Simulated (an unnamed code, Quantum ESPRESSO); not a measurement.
# Work function of W(100), 5 layers, one monolayer of Si on top sites, part 4 of 7

Aim: the work function of each face of W(100), 5 layers, one monolayer of Si on top sites, and how it moves with functional, pseudopotentials and boundary condition.

Quantum ESPRESSO 7.5; plane-wave DFT, PBE, GBRV ultrasoft pseudopotentials; geometry and cross-check by the unnamed code with PAW datasets.

So far. Step 8 (SCF with pw.x: open boundaries by the effective …): The upper level is 5.220 eV against 5.221 eV from the periodic run.

## 9. Self-consistent run: LDA, PseudoDojo norm-conserving

The geometry stays; functional or pseudopotentials change.

Level of this step: plane-wave DFT, LDA, PseudoDojo norm-conserving pseudopotentials (Quantum ESPRESSO 7.5).

Contents of dojo-lda.in:

```
&control
  prefix = 'dojo-lda'
  outdir = './out'
  pseudo_dir = './pseudo'
  calculation = 'scf'
  tprnfor = .true.
/
&system
  ibrav = 0
  nat = 6
  ntyp = 2
  ecutwfc = 62
  ecutrho = 248
  occupations = 'smearing'
  smearing = 'mv'
  degauss = 0.02
  assume_isolated = 'esm'
  esm_bc = 'bc1'
/
&electrons
  conv_thr = 1e-07
  mixing_beta = 0.4
  electron_maxstep = 120
  mixing_mode = 'local-TF'
/
ATOMIC_SPECIES
  W   183.8400  W.dojo-sr-lda-0.4.1-standard.upf
  Si  28.0850  Si.dojo-sr-lda-0.4.1-standard.upf
CELL_PARAMETERS angstrom
  3.16000000000000 0.00000000000000 0.00000000000000
  0.00000000000000 3.16000000000000 0.00000000000000
  0.00000000000000 0.00000000000000 25.32000000000000
ATOMIC_POSITIONS crystal
  W   0.000000000000 0.000000000000 -0.172733097252
  W   0.500000000000 0.500000000000 -0.110331833452
  W   0.000000000000 0.000000000000 -0.047930569552
  W   0.500000000000 0.500000000000 0.016679539098
  W   -0.000000000000 -0.000000000000 0.076410084878
  Si  -0.000000000000 -0.000000000000 0.172733097252
K_POINTS automatic
  8 8 1 0 0 0
```

On the command line:

```console
$ OMP_NUM_THREADS=1 mpirun -n 4 pw.x -nk 4 -in dojo-lda.in > dojo-lda.out
```

The log of the run:

```text
[banner, memory and clock lines left out]
Program PWSCF v.7.5 starts
[citation notice left out]

[...]
Message from routine setup:
[...]
bravais-lattice index     =            0
     lattice parameter (alat)  =       5.9715  a.u.
     unit-cell volume          =    1706.2178 (a.u.)^3
     number of atoms/cell      =            6
     number of atomic types    =            2
     number of electrons       =        74.00
     number of Kohn-Sham states=           44
     kinetic-energy cutoff     =      62.0000  Ry
     charge density cutoff     =     248.0000  Ry
     scf convergence threshold =      1.0E-07
     mixing beta               =       0.4000
     number of iterations used =            8  local-TF  mixing
     Exchange-correlation= SLA  PW   NOGX NOGC
                           (   1   4   0   0   0   0   0)

     Effective Screening Medium Method
     Boundary Conditions: Vacuum-Slab-Vacuum
     total charge in unit cell        =   0.0000
     grid points for fit at edges     =        4

[...]
PseudoPot. # 1 for W  read from file:
     ./pseudo/W.dojo-sr-lda-0.4.1-standard.upf
     Pseudo is Norm-conserving + core correction, Zval = 14.0
     Generated using ONCVPSP code by D. R. Hamann
     Using radial grid of 1380 points,  8 beta functions with:
                l(1) =   0
                l(2) =   0
                l(3) =   1
                l(4) =   1
                l(5) =   2
                l(6) =   2
                l(7) =   3
                l(8) =   3

     PseudoPot. # 2 for Si read from file:
     ./pseudo/Si.dojo-sr-lda-0.4.1-standard.upf
     Pseudo is Norm-conserving + core correction, Zval =  4.0
     Generated using ONCVPSP code by D. R. Hamann
     Using radial grid of 1510 points,  6 beta functions with:
                l(1) =   0
                l(2) =   0
                l(3) =   1
                l(4) =   1
                l(5) =   2
                l(6) =   2

     atomic species   valence    mass     pseudopotential
     W                14.00   183.84000     W ( 1.00)
     Si                4.00    28.08500     Si( 1.00)

      8 Sym. Ops. (no inversion) found

[...]
number of k points=    15  Marzari-Vanderbilt smearing, width (Ry)=  0.0200
[...]
Dense  grid:   112359 G-vectors     FFT dimensions: (  30,  30, 240)

     Initial potential from superposition of free atoms

     starting charge      73.9974, renormalised to      74.0000

     negative rho (up, down):  9.317E-05 0.000E+00
     Starting wfcs are   54 randomized atomic wfcs

     Self-consistent Calculation

     iteration #  1     ecut=    62.00 Ry     beta= 0.40
     Davidson diagonalization with overlap
     ethr =  1.00E-02,  avg # of iterations =  1.6

     total energy              =    -766.81295585 Ry
     estimated scf accuracy    <       1.65687138 Ry

     iteration #  2     ecut=    62.00 Ry     beta= 0.40
[...]
total energy              =    -767.09719972 Ry
     estimated scf accuracy    <       0.85546566 Ry

     iteration #  3     ecut=    62.00 Ry     beta= 0.40
[...]
total energy              =    -767.15714527 Ry
     estimated scf accuracy    <       0.45208730 Ry

     iteration #  4     ecut=    62.00 Ry     beta= 0.40
[...]
total energy              =    -767.22595800 Ry
     estimated scf accuracy    <       0.07302395 Ry

     iteration #  5     ecut=    62.00 Ry     beta= 0.40
[...]
c_bands:  1 eigenvalues not converged
[...]
total energy              =    -767.30845308 Ry
     estimated scf accuracy    <       0.03048774 Ry

     iteration #  6     ecut=    62.00 Ry     beta= 0.40
[...]
total energy              =    -767.30787822 Ry
     estimated scf accuracy    <       0.01994688 Ry

[...]
iteration # 36     ecut=    62.00 Ry     beta= 0.40
[...]
negative rho (up, down):  4.222E-05 0.000E+00

[...]
total energy              =    -767.31264739 Ry
     estimated scf accuracy    <       0.00000179 Ry

     iteration # 37     ecut=    62.00 Ry     beta= 0.40
[...]
negative rho (up, down):  2.219E-05 0.000E+00

[...]
total energy              =    -767.31266881 Ry
     estimated scf accuracy    <       0.00000073 Ry

     iteration # 38     ecut=    62.00 Ry     beta= 0.40
[...]
negative rho (up, down):  2.517E-06 0.000E+00

[...]
total energy              =    -767.31266939 Ry
     estimated scf accuracy    <       0.00000046 Ry

     iteration # 39     ecut=    62.00 Ry     beta= 0.40
[...]
End of self-consistent calculation

          k = 0.0000 0.0000 0.0000 ( 14167 PWs)   bands (ev):

   -78.9735 -78.9308 -78.7214 -78.5793 -78.4365 -43.3817 -43.3028 -43.3028
   -43.2838 -43.0311 -43.0311 -42.9634 -42.8237 -42.8237 -42.7197 -42.5996
   -42.5996 -42.4099 -42.3179 -42.3179 -13.7668 -13.0968 -11.5447 -10.1286
   -10.0481  -9.4954  -8.9744  -8.8203  -7.2269  -6.5923  -5.9624  -5.9624
    -5.5567  -5.4980  -5.4980  -5.2128  -5.0125  -4.7275  -4.7275  -4.5508
    -3.3181  -3.1667  -3.1667  -3.0502

          k = 0.0000 0.1250 0.0000 ( 14137 PWs)   bands (ev):

   -78.9678 -78.9289 -78.7242 -78.5736 -78.4408 -43.4163 -43.4003 -43.2743
   -43.2279 -43.1016 -43.0165 -42.9152 -42.9032 -42.8127 -42.6548 -42.6401
   -42.6195 -42.3893 -42.3402 -42.3320 -13.4554 -12.8614 -11.3190  -9.9577
    -9.7783  -9.3795  -8.9570  -8.5050  -7.2259  -6.5812  -6.2976  -6.2646
    -6.1625  -5.5793  -5.3006  -5.2412  -5.1615  -4.8413  -4.0640  -3.9728
    -3.8423  -3.7052  -3.0630  -2.3550

[...]
the Fermi energy is    -4.9281 ev

!    total energy              =    -767.31266860 Ry
     estimated scf accuracy    <       0.00000006 Ry
     smearing contrib. (-TS)   =       0.00286814 Ry
     internal energy E=F+TS    =    -767.31553674 Ry

     The total energy is F=E-TS. E is the sum of the following terms:
     one-electron contribution =   10571.79454406 Ry
     hartree contribution      =   -5313.59018774 Ry
     xc contribution           =    -167.08184299 Ry
     ewald contribution        =   -5858.43805008 Ry

     convergence has been achieved in  39 iterations

     Forces acting on atoms (cartesian axes, Ry/au):

     atom    1 type  1   force =     0.00000000    0.00000000    0.08673876
     atom    2 type  1   force =     0.00000000    0.00000000   -0.05078663
     atom    3 type  1   force =     0.00000000    0.00000000    0.00075176
     atom    4 type  1   force =     0.00000000    0.00000000    0.00219681
     atom    5 type  1   force =     0.00000000    0.00000000   -0.02155399
     atom    6 type  2   force =     0.00000000    0.00000000   -0.01751312

     Total force =     0.104305     Total SCF correction =     0.000881

[...]
```

Read from the output:

- free energy: -10439.8207 eV
- Fermi energy: -4.928 eV
- vacuum line at the lower end of the cell, over the Fermi level: 4.499 eV
- vacuum line at the upper end of the cell, over the Fermi level: 5.357 eV

The potential energy, planar mean oscillates, so the rows of the table below give means over windows of 1.58 Å about each position, cut where the curve ends. Its maxima inside the range that stand out by 2 % of the span (Å: eV): -3.6: -8.46, -2.0: -8.95, -0.4: -7.90, 1.2: -9.66, 3.3: 2.44. Its minima: -4.3: -31.2, -2.7: -31.7, -1.3: -31.6, 0.4: -31.8, 1.9: -31.3, 4.4: -9.85.

Electrostatic potential energy of an electron; zero at the Fermi level. Potential energy, planar mean against z; means over each step:

z (Å), potential energy, planar mean (eV) and a bar from the least value:
```
   -11.87        4.5 #############################
   -10.29        4.5 #############################
    -8.71        4.5 #############################
    -7.13        4.4 #############################
    -5.55       -0.9 #######################
    -3.97      -18.8 #
    -2.39      -19.3 
    -0.81      -18.7 #
     0.77      -19.6 
     2.35      -14.6 ######
     3.93       -4.0 ###################
     5.51        1.8 ##########################
     7.09        5.3 ##############################
     8.67        5.4 ##############################
    10.25        5.4 ##############################
    11.83        5.4 ##############################
```

The upper face goes from 5.220 eV (PBE, GBRV) to 5.357 eV, a change of +0.138 eV.

## 10. SCF with pw.x: PW91, GBRV ultrasoft

Level of this step: plane-wave DFT, PW91, GBRV ultrasoft pseudopotentials made under PBE (Quantum ESPRESSO 7.5). input_dft overrides the functional of the files.

gbrv-pw91.in is the input of step 9 with these lines changed:

```diff
@@ -1,3 +1,3 @@
 &control
-  prefix = 'dojo-lda'
+  prefix = 'gbrv-pw91'
   outdir = './out'
@@ -11,4 +11,5 @@
   ntyp = 2
-  ecutwfc = 62
-  ecutrho = 248
+  ecutwfc = 40
+  ecutrho = 200
+  input_dft = 'pw91'
   occupations = 'smearing'
@@ -26,4 +27,4 @@
 ATOMIC_SPECIES
-  W   183.8400  W.dojo-sr-lda-0.4.1-standard.upf
-  Si  28.0850  Si.dojo-sr-lda-0.4.1-standard.upf
+  W   183.8400  w_pbe_v1.2.uspp.F.UPF
+  Si  28.0850  si_pbe_v1.uspp.F.UPF
 CELL_PARAMETERS angstrom
```

On the command line:

```console
$ OMP_NUM_THREADS=1 mpirun -n 4 pw.x -nk 4 -in gbrv-pw91.in > gbrv-pw91.out
```

The log of the run:

```text
[banner, memory and clock lines left out]
Program PWSCF v.7.5 starts
[citation notice left out]

[...]
Message from routine setup:
[...]
bravais-lattice index     =            0
     lattice parameter (alat)  =       5.9715  a.u.
     unit-cell volume          =    1706.2178 (a.u.)^3
     number of atoms/cell      =            6
     number of atomic types    =            2
     number of electrons       =        74.00
     number of Kohn-Sham states=           44
     kinetic-energy cutoff     =      40.0000  Ry
     charge density cutoff     =     200.0000  Ry
     scf convergence threshold =      1.0E-07
     mixing beta               =       0.4000
     number of iterations used =            8  local-TF  mixing
     Exchange-correlation= PW91
                           (   1   4   2   2   0   0   0)

     Effective Screening Medium Method
     Boundary Conditions: Vacuum-Slab-Vacuum
     total charge in unit cell        =   0.0000
     grid points for fit at edges     =        4

[...]
PseudoPot. # 1 for W  read from file:
     ./pseudo/w_pbe_v1.2.uspp.F.UPF
     Pseudo is Ultrasoft + core correction, Zval = 14.0
     Generated by new atomic code, or converted to UPF format
     Using radial grid of  923 points,  8 beta functions with:
                l(1) =   0
                l(2) =   0
                l(3) =   0
                l(4) =   1
                l(5) =   1
                l(6) =   2
                l(7) =   2
                l(8) =   3
     Q(r) pseudized with  6 coefficients,  rinner =    1.350   1.350   1.350
                                                       1.350   1.350   1.350
                                                       1.350

     PseudoPot. # 2 for Si read from file:
     ./pseudo/si_pbe_v1.uspp.F.UPF
     Pseudo is Ultrasoft + core correction, Zval =  4.0
     Generated by new atomic code, or converted to UPF format
     Using radial grid of  899 points,  6 beta functions with:
                l(1) =   0
                l(2) =   0
                l(3) =   1
                l(4) =   1
                l(5) =   2
                l(6) =   2
     Q(r) pseudized with  8 coefficients,  rinner =    0.900   0.900   0.900
                                                       0.900   0.900

     atomic species   valence    mass     pseudopotential
     W                14.00   183.84000     W ( 1.00)
     Si                4.00    28.08500     Si( 1.00)

      8 Sym. Ops. (no inversion) found

[...]
number of k points=    15  Marzari-Vanderbilt smearing, width (Ry)=  0.0200
[...]
Dense  grid:    81503 G-vectors     FFT dimensions: (  27,  27, 216)

     Smooth grid:    57953 G-vectors     FFT dimensions: (  25,  25, 200)

     Initial potential from superposition of free atoms

     starting charge      73.4976, renormalised to      74.0000

     negative rho (up, down):  3.179E-01 0.000E+00
     Starting wfcs are   69 randomized atomic wfcs

     Self-consistent Calculation

     iteration #  1     ecut=    40.00 Ry     beta= 0.40
     Davidson diagonalization with overlap
     ethr =  1.00E-02,  avg # of iterations =  1.3

     negative rho (up, down):  3.198E-01 0.000E+00

     total energy              =    -805.62963247 Ry
     estimated scf accuracy    <       8.37919083 Ry

     iteration #  2     ecut=    40.00 Ry     beta= 0.40
[...]
negative rho (up, down):  3.240E-01 0.000E+00

[...]
total energy              =    -805.59101021 Ry
     estimated scf accuracy    <       2.31960299 Ry

     iteration #  3     ecut=    40.00 Ry     beta= 0.40
[...]
negative rho (up, down):  3.261E-01 0.000E+00

[...]
total energy              =    -805.54034435 Ry
     estimated scf accuracy    <       0.66064584 Ry

     iteration #  4     ecut=    40.00 Ry     beta= 0.40
[...]
negative rho (up, down):  3.257E-01 0.000E+00

[...]
total energy              =    -805.69452695 Ry
     estimated scf accuracy    <       0.37336113 Ry

     iteration #  5     ecut=    40.00 Ry     beta= 0.40
[...]
negative rho (up, down):  3.254E-01 0.000E+00

[...]
total energy              =    -805.72010302 Ry
     estimated scf accuracy    <       0.44574038 Ry

     iteration #  6     ecut=    40.00 Ry     beta= 0.40
[...]
negative rho (up, down):  3.231E-01 0.000E+00

[...]
total energy              =    -805.67074291 Ry
     estimated scf accuracy    <       0.39297653 Ry

[...]
iteration # 36     ecut=    40.00 Ry     beta= 0.40
[...]
negative rho (up, down):  3.270E-01 0.000E+00

[...]
total energy              =    -805.72342077 Ry
     estimated scf accuracy    <       0.00000019 Ry

     iteration # 37     ecut=    40.00 Ry     beta= 0.40
[...]
c_bands:  2 eigenvalues not converged
[...]
negative rho (up, down):  3.270E-01 0.000E+00

[...]
total energy              =    -805.72342187 Ry
     estimated scf accuracy    <       0.00000153 Ry

     iteration # 38     ecut=    40.00 Ry     beta= 0.40
[...]
negative rho (up, down):  3.270E-01 0.000E+00

[...]
total energy              =    -805.72341956 Ry
     estimated scf accuracy    <       0.00000015 Ry

     iteration # 39     ecut=    40.00 Ry     beta= 0.40
[...]
negative rho (up, down):  3.271E-01 0.000E+00

[...]
End of self-consistent calculation

          k = 0.0000 0.0000 0.0000 (  7233 PWs)   bands (ev):

   -78.7923 -78.7393 -78.5430 -78.3964 -78.2540 -43.2229 -43.1435 -43.1435
   -43.1236 -42.8676 -42.8676 -42.8016 -42.6626 -42.6626 -42.5609 -42.4396
   -42.4396 -42.2483 -42.1581 -42.1581 -13.5900 -12.9254 -11.3671  -9.9315
    -9.8579  -9.3161  -8.7739  -8.6341  -7.0282  -6.4143  -5.7768  -5.7768
    -5.3661  -5.3159  -5.3159  -5.0187  -4.7969  -4.5424  -4.5424  -4.3616
    -3.0871  -2.9806  -2.9806  -2.8580

          k = 0.0000 0.1250 0.0000 (  7268 PWs)   bands (ev):

   -78.7868 -78.7371 -78.5459 -78.3907 -78.2583 -43.2574 -43.2415 -43.1149
   -43.0678 -42.9390 -42.8527 -42.7541 -42.7419 -42.6516 -42.4974 -42.4794
   -42.4596 -42.2275 -42.1804 -42.1725 -13.2799 -12.6895 -11.1412  -9.7641
    -9.5876  -9.1971  -8.7622  -8.3156  -7.0339  -6.4005  -6.1117  -6.0803
    -5.9769  -5.3934  -5.1155  -5.0548  -4.9676  -4.6427  -3.8633  -3.7855
    -3.6526  -3.5080  -2.8391  -2.1238

[...]
the Fermi energy is    -4.7450 ev

!    total energy              =    -805.72340519 Ry
     estimated scf accuracy    <       0.00000001 Ry
     smearing contrib. (-TS)   =       0.00294872 Ry
     internal energy E=F+TS    =    -805.72635391 Ry

     The total energy is F=E-TS. E is the sum of the following terms:
     one-electron contribution =   10580.52808536 Ry
     hartree contribution      =   -5317.00580268 Ry
     xc contribution           =    -210.81058652 Ry
     ewald contribution        =   -5858.43805008 Ry

     convergence has been achieved in  39 iterations

     negative rho (up, down):  3.271E-01 0.000E+00

     Forces acting on atoms (cartesian axes, Ry/au):

     atom    1 type  1   force =     0.00000000    0.00000000    0.05167382
     atom    2 type  1   force =     0.00000000    0.00000000   -0.05423232
     atom    3 type  1   force =     0.00000000    0.00000000    0.00211244
     atom    4 type  1   force =     0.00000000    0.00000000    0.00235473
     atom    5 type  1   force =     0.00000000    0.00000000   -0.00048542
     atom    6 type  2   force =     0.00000000    0.00000000   -0.00164286

     Total force =     0.074995     Total SCF correction =     0.000669

[...]
```

Numbers from this step:

| Item | Value |
| --- | --- |
| free energy | -10962.4254 eV |
| Fermi energy | -4.745 eV |
| vacuum line at the lower end of the cell, over the Fermi level | 4.250 eV |
| vacuum line at the upper end of the cell, over the Fermi level | 5.240 eV |

Electrostatic potential energy of an electron; zero at the Fermi level. Table of potential energy, planar mean by z:

```csv
z (Å),"potential energy, planar mean (eV)"
-12.5,4.25
-12.0,4.25
-11.5,4.25
-11.0,4.25
-10.5,4.25
-10.0,4.25
-9.5,4.25
-9.0,4.25
-8.5,4.25
-8.0,4.24
-7.5,4.21
-7.0,4.13
-6.5,3.87
-6.0,3.08
-5.5,0.740
-5.0,-5.08
-4.5,-9.74
-4.0,-9.23
-3.5,-8.02
-3.0,-10.2
-2.5,-10.0
-2.0,-8.44
-1.5,-10.0
-1.0,-10.2
-0.5,-7.73
0.0,-8.95
0.5,-10.5
1.0,-8.95
1.5,-9.34
2.0,-9.90
2.5,-5.43
3.0,1.13
3.5,1.34
4.0,-5.83
4.5,-8.86
5.0,-2.18
5.5,3.02
6.0,4.63
6.5,5.08
7.0,5.20
7.5,5.23
8.0,5.24
8.5,5.24
9.0,5.24
9.5,5.24
10.0,5.24
10.5,5.24
11.0,5.24
11.5,5.24
12.0,5.24
12.5,5.24
```

The upper face goes from 5.220 eV (PBE, GBRV) to 5.240 eV, a change of +0.020 eV.

(Continued in part 5 of 7.)

[Logs are printed without paths, hosts, clocks, repeated set-up lines and the standing remarks that a program may print on its own settings, such as how far it seeks lower states.]

[Hosts, paths, dates, database ids (printed as entryN), source tags and the programs' standing remarks are cut or masked in the printed files.]

[Maps of the electrostatic potential energy from the unnamed code leave out the sawtooth potential of an applied field or a dipole correction, so their vacuum need not be flat; planar profiles and work functions include it.]
